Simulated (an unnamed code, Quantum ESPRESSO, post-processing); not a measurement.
# 2H-TaS2, 1 layer: response to a perpendicular field, part 2 of 2

Aim: how 2H-TaS2, 1 layer screens a field along its normal, and what the field does to its bands.

Quantum ESPRESSO 7.5; plane-wave DFT, PBE, GBRV ultrasoft pseudopotentials; geometry and cross-check by the unnamed code with PAW datasets.

So far. Step 13 (Bands along a path: field 0.3 V/Å): Upper empty bands that drop with the field can be states of the vacuum, held by the sawtooth; they depend on the cell's width. Step 14 (Density by pp.x): The density integrates to 25.000 electrons, as the 25 of the input ask.

### 17. Polarisability from the dipole between 0 and 0.1 V/A (continued)

Table of change of the potential energy, second field less first by z:

z (Å), change of the potential energy, second field less first (eV) and a bar from the least value:
```
        0     -0.384 #######
        1     -0.668 
        2     -0.568 ##
        3     -0.468 #####
        4     -0.368 #######
        5     -0.268 #########
        6     -0.169 ############
        7     -0.076 ##############
        8     -0.016 ###############
        9     -0.004 ###############
       10     -0.002 ###############
       11      0.004 ################
       12      0.008 ################
       13      0.040 ################
       14      0.123 ##################
       15      0.221 #####################
       16      0.321 #######################
       17      0.421 #########################
       18      0.521 ############################
       19      0.621 ##############################
       20      0.483 ###########################
```

### 18. Dipole against field

The dipole along the normal, dipole moment by applied field:

| applied field (V/Å) | dipole along the normal, dipole moment (e·Å) |
| --- | --- |
| 0.000 | -2.1e-5 |
| 0.100 | 0.0273 |
| 0.200 | 0.0544 |
| 0.300 | 0.0816 |

### 19. The same in the unnamed code: field 0.1 V/Å

A second code with its own PAW datasets, on the same atoms.

Level of this step: plane-wave DFT, PBE, unnamed-code PAW (unnamed code).

input.yaml

```yaml
crystal:
  lattice:
    - [3.3408097527, 0.0, 0.0]
    - [-1.6704048764, 2.8932261151, 0.0]
    - [0.0, 0.0, 20.4879602444]
  atoms:
    - { symbol: S, position: [0.3333333333, 0.6666666667, 0.4237022884] }
    - { symbol: Ta, position: [0.0, 0.0, 0.4999999976] }
    - { symbol: S, position: [0.3333333333, 0.6666666667, 0.5762977139] }
kpoints:
  mp_grid: { grid: [12, 12, 1] }
hamiltonian:
  xc: pbe
scf:
  occupations: { method: fermi_dirac, width: 0.054 }
  convergence: { dr2_threshold: 1.0e-09 }
efield:
  axis: 3
  dipole_correction: true
  ramp_position: 0.97
  ramp_width: 0.04
  amplitude: 0.1
output:
  write_potential: true
  write_density: true
  volumetric_format: npy
```

On the command line:

```
> dft run input.yaml --threads 4 --pin off --max-ram 8192MiB --backend cpu --events-out ev --progress --plain --runs-dir out
```

The job ended after 2.5 s (4 threads of Intel Xeon Platinum 8259CL at 2.50GHz (Skylake/Cascade Lake), shared host; peak memory 0.49 GiB; 8.8 s of CPU time).

Read from the output:

```
free energy             : -11739.5693 eV
energy at zero smearing : -11739.5580 eV
smearing term TS        : 0.02255 eV
Fermi energy            : -1.347 eV
dipole along the normal : 0.02721 e·Å
```

At 0.1 V/Å the unnamed code's dipole is 0.0272 e Å against 0.0273 from pw.x.

### 20. The same in the unnamed code: field -0.1 V/Å

input.yaml, as its differences from the input of step 19:

```diff
@@ -21,3 +21,3 @@
   ramp_width: 0.04
-  amplitude: 0.1
+  amplitude: -0.1
 output:
```

Wall time 2.5 s (4 threads); peak memory 0.49 GiB; 8.7 s of CPU time.

This step gave:

| Property | Result |
| --- | --- |
| Fermi energy | -1.378 eV |
| dipole along the normal | -0.02720 e·Å |

### 21. Dipole against field, the unnamed code

Dipole along the normal, dipole moment against applied field:

| applied field (V/Å) | dipole along the normal, dipole moment (e·Å) |
| --- | --- |
| -0.1000 | -0.0272 |
| 0.0000 | 1.5e-6 |
| 0.1000 | 0.0272 |

### 22. SCF with pw.x, with diagonalization = paro and nosym = True

A sensitivity test on the input.

Level of this step: plane-wave DFT, PBE, GBRV ultrasoft pseudopotentials (Quantum ESPRESSO 7.5).

f1.w0.in

```
&control
  prefix = 'f1.w0'
  outdir = './out'
  pseudo_dir = './pseudo'
  calculation = 'scf'
  tprnfor = .true.
  tefield = .true.
  dipfield = .true.
/
&system
  ibrav = 0
  nat = 3
  ntyp = 2
  ecutwfc = 40
  ecutrho = 200
  occupations = 'smearing'
  smearing = 'fd'
  degauss = 0.004
  edir = 3
  emaxpos = 0.97
  eopreg = 0.04
  eamp = 0.00194469
  nosym = .true.
/
&electrons
  conv_thr = 1e-09
  mixing_beta = 0.4
  electron_maxstep = 120
  mixing_mode = 'plain'
  diagonalization = 'paro'
/
ATOMIC_SPECIES
  S   32.0600  s_pbe_v1.4.uspp.F.UPF
  Ta  180.9479  ta_pbe_v1.uspp.F.UPF
CELL_PARAMETERS angstrom
  3.34080975271850 0.00000000000000 -0.00000000000000
  -1.67040487635925 2.89322611506503 0.00000000000000
  -0.00000000000000 0.00000000000000 20.48796024440000
ATOMIC_POSITIONS crystal
  S   0.333333333333 0.666666666667 0.423702288410
  Ta  -0.000000000000 -0.000000000000 0.499999997640
  S   0.333333333333 0.666666666667 0.576297713949
K_POINTS automatic
  12 12 1 0 0 0
```

On the command line:

```
> OMP_NUM_THREADS=1 mpirun -n 4 pw.x -nk 4 -in f1.w0.in > f1.w0.out
```

Beside the run it was changed from:

| quantity | this run | unchanged run | difference |
| --- | --- | --- | --- |
| dipole along the normal (e·Å) | 0.02721 | 0.02725 | -4.2e-5 |
| free energy (eV) | -2589.295 | -2589.295 | 0 |
| SCF iterations | 11 | 8 |  |

The free energy moves by +0 meV an atom.

This run starts from superposed atoms, the unchanged one from a saved density, so their iteration counts don't compare.

The physical values in this table move by up to 0.15 %.

### 23. Worked from the printed numbers

α = Δp/E = (0.02725 − (-0.00002)) e Å / 0.1 V/Å = 0.2727 e Å²/V; times e/(4πε₀) = 14.40 V Å this is 3.927 Å³. With A = 9.666 Å², 4πα/A = 5.106 Å.

### 24. Outcome

| Quantity | Value |
| --- | --- |
| polarisability along the normal, a cell | 3.93 Å³ |
| sheet polarisability 4πα/A | 5.11 Å |
| dipole without a field | 0 e·Å |

What this shows: The sheet answers a field with a polarisability of 3.93 Å³ a cell, or 4πα/A = 5.11 Å (PBE, GBRV ultrasoft). In pw.x the dipole follows the field linearly over the range tried. A perfect conductor 5.11 Å thick would screen alike; the outer atoms lie 3.13 Å apart. At 0.1 V/Å the sheet takes 0.511 eV off the potential drop. Quantum ESPRESSO and the unnamed code give 3.927 and 3.917 Å³ for the polarisability (pw.x from 0 and 0.1 V/Å, the unnamed code from ±0.1 V/Å), which agree. The ions stay at their zero-field places, so this is the electrons' response alone. Without a field the sheet has no gap. Spin-orbit coupling is left out; depending on the atoms that carry the levels of interest, it can split and shift them by tenths of an eV to an eV or more. The runs have no spin polarisation although the electron count is odd.

[Logs are printed without paths, hosts, clocks, repeated set-up lines and the standing remarks that a program may print on its own settings, such as how far it seeks lower states.]

[Hosts, paths, dates, database ids (printed as entryN), source tags and the programs' standing remarks are cut or masked in the printed files.]

[Maps of the electrostatic potential energy from the unnamed code leave out the sawtooth potential of an applied field or a dipole correction, so their vacuum need not be flat; planar profiles and work functions include it.]
